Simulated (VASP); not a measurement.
# Silicon under (110) biaxial strain: second-order shear lowering of the [001] valley and the valley splitting

Silicon has an indirect gap, with six conduction valleys on the cube axes. Strain that separates these valleys redistributes the electrons among them, and so changes the conductivity of a strained layer. A layer strained in the (110) plane also carries a shear $\varepsilon_{xy}$, which the usual linear law ignores. The question is how far this shear lowers the valley along [001], here called $z$, and what splitting from the $x$ and $y$ valleys remains at 1.5 % in-plane tension. The first attempt below contains an error in the shear term, which a check on the fitted rows exposes and which is then corrected.

| quantity | symbol | value | unit | origin |
| --- | --- | --- | --- | --- |
| strain along the normal [110] of the case to be predicted | $\varepsilon_\perp^*$ | −0.7500 | % | computed [1] |
| imposed in-plane strain of the case to be predicted | $\varepsilon_\parallel^*$ | 1.5 | % | imposed in the run |

[1] Computed: VASP 6.6.1, plane waves and PAW, LDA, atoms relaxed at each strain.

## Strain and the two-band coupling

Let $\varepsilon_\parallel$ be the in-plane strain, $\varepsilon_\perp$ the strain along the normal [110], and $\delta=\varepsilon_\perp-\varepsilon_\parallel$. Rotated to the cube axes, the strain tensor has

$$\varepsilon_{zz}=\varepsilon_\parallel,\qquad \varepsilon_{xx}=\varepsilon_{yy}=\tfrac12(\varepsilon_\perp+\varepsilon_\parallel),\qquad \varepsilon_{xy}=\tfrac12\delta .$$

To first order, a valley shifts by $\Xi_u$ times the strain along its own axis, apart from a shift common to all valleys. The splitting $S=E(z)-E(x)$ is then

$$S^{(1)}=\Xi_u(\varepsilon_{zz}-\varepsilon_{xx})=-\tfrac12\Xi_u\delta ,$$

and $\varepsilon_{xy}$ does not appear.

It enters at second order. The two lowest conduction bands are degenerate at X and are still only a fraction of an eV apart at the valley. On the $z$ axis $\varepsilon_{xy}$ couples them with a matrix element $M=D\varepsilon_{xy}$. With coupling to more distant bands neglected, the $x$ and $y$ valleys are unaffected, and for a separation $\Delta$ the $z$ valley falls by

$$\frac{M^2}{\Delta}=K\varepsilon_{xy}^2,\qquad K=\frac{D^2}{\Delta},\qquad S=-\tfrac12\Xi_u\delta-K\varepsilon_{xy}^2 .$$

The small denominator makes $K$ large. The drop has the same sign for tension and compression.

## The linear coefficient

Strain in the (001) plane produces no shear in the cube axes, and there $S=\Xi_u\delta$.

Rows under biaxial strain in the (001) plane: strain along and across [001], δ their difference, valley energies above the valence top, S = E(z) − E(x) (computed: VASP 6.6.1, plane waves and PAW, r2SCAN with spin-orbit coupling, on cells and atoms relaxed with LDA; strains from the relaxation):

| ε along (%) | ε across (%) | δ (%) | E(z) (eV) | E(x) (eV) | S (eV) |
| --- | --- | --- | --- | --- | --- |
| 0.800 | −1.000 | 1.800 | 0.7776 | 0.6062 | 0.1714 |
| −0.799 | 1.000 | −1.799 | 0.5637 | 0.7341 | −0.1704 |

The slope between the two rows is

$$\Xi_u=\frac{0.1714-(-0.1704)}{0.01800-(-0.01799)}=9.497\ \text{eV}.$$

## The quadratic coefficient

Rows under biaxial strain in the (110) plane: strain along and across [110], δ their difference, valley energies above the valence top, S = E(z) − E(x) (computed: VASP 6.6.1, plane waves and PAW, r2SCAN with spin-orbit coupling, on cells and atoms relaxed with LDA; strains from the relaxation):

| ε along (%) | ε across (%) | δ (%) | E(z) (eV) | E(x) (eV) | S (eV) |
| --- | --- | --- | --- | --- | --- |
| 0.564 | −1.000 | 1.564 | 0.5757 | 0.6753 | −0.0996 |
| −0.509 | 1.000 | −1.509 | 0.7011 | 0.6525 | 0.0486 |

For the compressed (110) row,

$$S^{(1)}_-=-\tfrac12\times9.497\times0.01564=-0.07427\ \text{eV},$$

$$K_-=\frac{-0.07427-(-0.0996)}{(0.01564/2)^2}=414\ \text{eV}.$$

For the stretched row,

$$S^{(1)}_+=-\tfrac12\times9.497\times(-0.01509)=0.07165\ \text{eV},$$

$$K_+=\frac{0.07165-0.0486}{(-0.01509/2)^2}=405\ \text{eV}.$$

The mean is $K=(414+405)/2=410$ eV. An error in $\Xi_u$ moves the two values in opposite directions and almost cancels in the mean.

## First attempt at 1.5 % tension

The layer to be predicted was not used in the fit. Its strain difference and first-order splitting are

$$\delta^*=-0.7500-1.500=-2.250\ \%,$$

$$S^{(1)*}=-\tfrac12\times9.497\times(-0.02250)=0.1068\ \text{eV}.$$

The shear is the change of the angle between the $x$ and $y$ axes, which equals $\delta^*$. The drop is therefore

$$410\times(-0.02250)^2=0.2076\ \text{eV},$$

and the splitting, $0.1068-0.2076$, is about −0.10 eV, which puts the $z$ valley below the other two.

## The check and the correction

The same recipe should reproduce the rows from which $K$ was obtained. For the compressed row it gives a drop of about 0.1 eV, but the remainder fitted there was only $-0.07427-(-0.0996)=0.0253$ eV. For the stretched row, too, the drop comes out four times too large.

The fault lies in the definition of shear. The change of angle is the engineering shear, $2\varepsilon_{xy}=\delta$, whereas $K$ was defined and fitted with the tensor component $\varepsilon_{xy}=\delta/2$. Squaring the factor of two gives the factor of four. The correct drop and splitting are

$$K\varepsilon_{xy}^2=410\times\left(\frac{-0.02250}{2}\right)^2=0.05189\ \text{eV},$$

$$S^*=0.1068-0.05189=0.0549\ \text{eV}.$$

## A second test in (111) layers

The (110) prediction cannot show that $K$ belongs to shear alone, because any other term quadratic in strain would be absorbed in the fit. Strain in the (111) plane offers a separate test. All cube-axis valleys stay equal there, and each feels a shear $\delta/3$.

Biaxial (111) rows, where all cube-axis valleys stay equal: f is the valley above the mean of the three valence levels, E + (v₂ + v₃)/3 (computed: VASP 6.6.1, plane waves and PAW, r2SCAN with spin-orbit coupling, on cells and atoms relaxed with LDA):

| ε∥ (%) | δ (%) | E (eV) | v₂ (eV) | v₃ (eV) | f (eV) |
| --- | --- | --- | --- | --- | --- |
| −1.0 | 1.474 | 0.6404 | 0.0287 | 0.1783 | 0.7094 |
| 0.0 | 0.000 | 0.7315 | 0.0000 | 0.0477 | 0.7474 |
| 1.0 | −1.450 | 0.6710 | 0.1246 | 0.1592 | 0.7656 |

Here $v_2$ and $v_3$ are the depths of the second and third valence levels below the valence top. The quantity $f$ refers the valley to the mean of the three levels, which removes their first-order splitting. Averaging over the two signs of strain removes most of the linear hydrostatic shift. The expected drop gives

$$-K\overline{\varepsilon_{xy}^2}=-\frac{410}{2}\left[\left(\frac{0.01474}{3}\right)^2+\left(\frac{-0.01450}{3}\right)^2\right]=-0.0097\ \text{eV}.$$

| step | symbol | value | unit |
| --- | --- | --- | --- |
| shear deformation potential from the two [001] rows | $\Xi_u$ | 9.497 | eV |
| first-order splitting of the compressed (110) row | $S^{(1)}_-$ | −0.07427 | eV |
| second-order coefficient from the compressed row | $K_-$ | 414 | eV |
| first-order splitting of the stretched (110) row | $S^{(1)}_+$ | 0.07165 | eV |
| second-order coefficient from the stretched row | $K_+$ | 405 | eV |
| mean coefficient | $K$ | 410 | eV |
| shear measure of the withheld row | $\delta^*$ | −2.250 | % |
| first-order splitting | $S^{(1)*}$ | 0.1068 | eV |
| second-order drop | $K\varepsilon_{xy}^2$ | 0.05189 | eV |
| predicted splitting | $S^*$ | 0.0549 | eV |
| drop expected in (111) layers from K, mean of the two rows | $-K\overline{\varepsilon_{xy}^2}$ | −0.0097 | eV |

| quantity | estimate | reference | unit | estimate less reference |
| --- | --- | --- | --- | --- |
| splitting E(z) − E(x), with the second-order term | 0.0549 | 0.0542 (a) | eV | +7.0×10⁻⁴ (+1.3 %) |
| the same, first order alone | 0.1068 | 0.0542 (a) | eV | +0.0526 (+97 %) |
| even part of f at ±1 %, (f₊ + f₋)/2 − f₀ | −0.0097 | −0.0099 (b) | eV | +2.0×10⁻⁴ |

(a) Full calculation of the withheld row: VASP 6.6.1, plane waves and PAW, r2SCAN with spin-orbit coupling, on cells and atoms relaxed with LDA.

(b) Full calculation: VASP 6.6.1, plane waves and PAW, r2SCAN with spin-orbit coupling, on cells and atoms relaxed with LDA.

## What the comparison shows

The references are full r2SCAN calculations with spin–orbit coupling, on cells relaxed with LDA, and are not measurements. The predicted (110) splitting is 0.0007 eV too large, which is within the doubt of the fit and counts as agreement. The linear law alone gives nearly twice the reference value.

The (111) result supports the assignment of $K$ to shear. It is a looser test than its small difference suggests, since the even part of $f$ also contains the curvature of the hydrostatic shift and second-order shifts of the valence mean.

At 1.5 % tension, then, the shear lowers the $z$ valley by about 0.052 eV and leaves it about 0.055 eV above the $x$ and $y$ valleys. Under compression the two terms add, and the $z$ valley lies lowest.

## Range and limiting input

The quadratic law ends when the valley reaches X. At a distance $q$ from X, take the lower band as $aq^2-\sqrt{b^2q^2+M^2}$. Its minimum falls by exactly $aM^2/b^2=M^2/\Delta$, with $\Delta=b^2/a$, while moving towards X. It arrives there when $M=\Delta/2$, at a drop of $\Delta/4$; beyond that the energy falls linearly with $|\varepsilon_{xy}|$. With $\Delta$ a fraction of an eV, this limit is of the order of 0.1 eV, not far above the present drop.

The limiting input is $K$, because it rests on small remainders after the linear term is subtracted. An error of 1 meV in the splitting of one fitted (110) row changes the mean $K$ by about 2 %, and the predicted splitting by about 1 meV. For real silicon the band separation in the denominator also depends on the functional. If that leaves a rough doubt of 10 % in $K$, the splitting changes by about 10 % in the opposite direction. A relative error in $\Xi_u$ counts about double, but $\Xi_u$ comes from much larger energy differences.

The strain itself matters little here. The linear term grows as $|\delta|$ and the drop as $\delta^2$, so under tension the splitting is greatest when the drop is half the linear term. This layer is almost at that point, and further tension would hardly separate the valleys more.

Measured cost of this study's runs, whether or not they are used above (VASP, Si, 2 atoms, cutoff 450 eV), on shared hosts:

| run | level | k-mesh | hardware | runs | wall time |
| --- | --- | --- | --- | --- | --- |
| cell relaxation | LDA | 10×10×10 | 8 MPI ranks of Intel Xeon 6975P-C (Granite Rapids) | 4 | 1.6 to 3.4 s each |
| relaxation of atoms | LDA | 10×10×10 | 2 MPI ranks of Intel Xeon 6975P-C (Granite Rapids) | 30 | 3.2 to 17 s each |
| SCF and bands | r2SCAN, spin-orbit | 8×8×8 | 2 MPI ranks of Intel Xeon 6975P-C (Granite Rapids) | 17 | 86 s to 3.3 min each |
| cell relaxation | LDA | 10×10×10 | 8 MPI ranks of AMD EPYC 7R43 (Zen 3) | 2 | 3.2 to 5 s each |
| relaxation of atoms | LDA | 10×10×10 | 2 MPI ranks of AMD EPYC 7R43 (Zen 3) | 17 | 7.4 to 34 s each |
| SCF and bands | r2SCAN, spin-orbit | 8×8×8 | 2 MPI ranks of AMD EPYC 7R43 (Zen 3) | 9 | 4.1 to 7.6 min each |
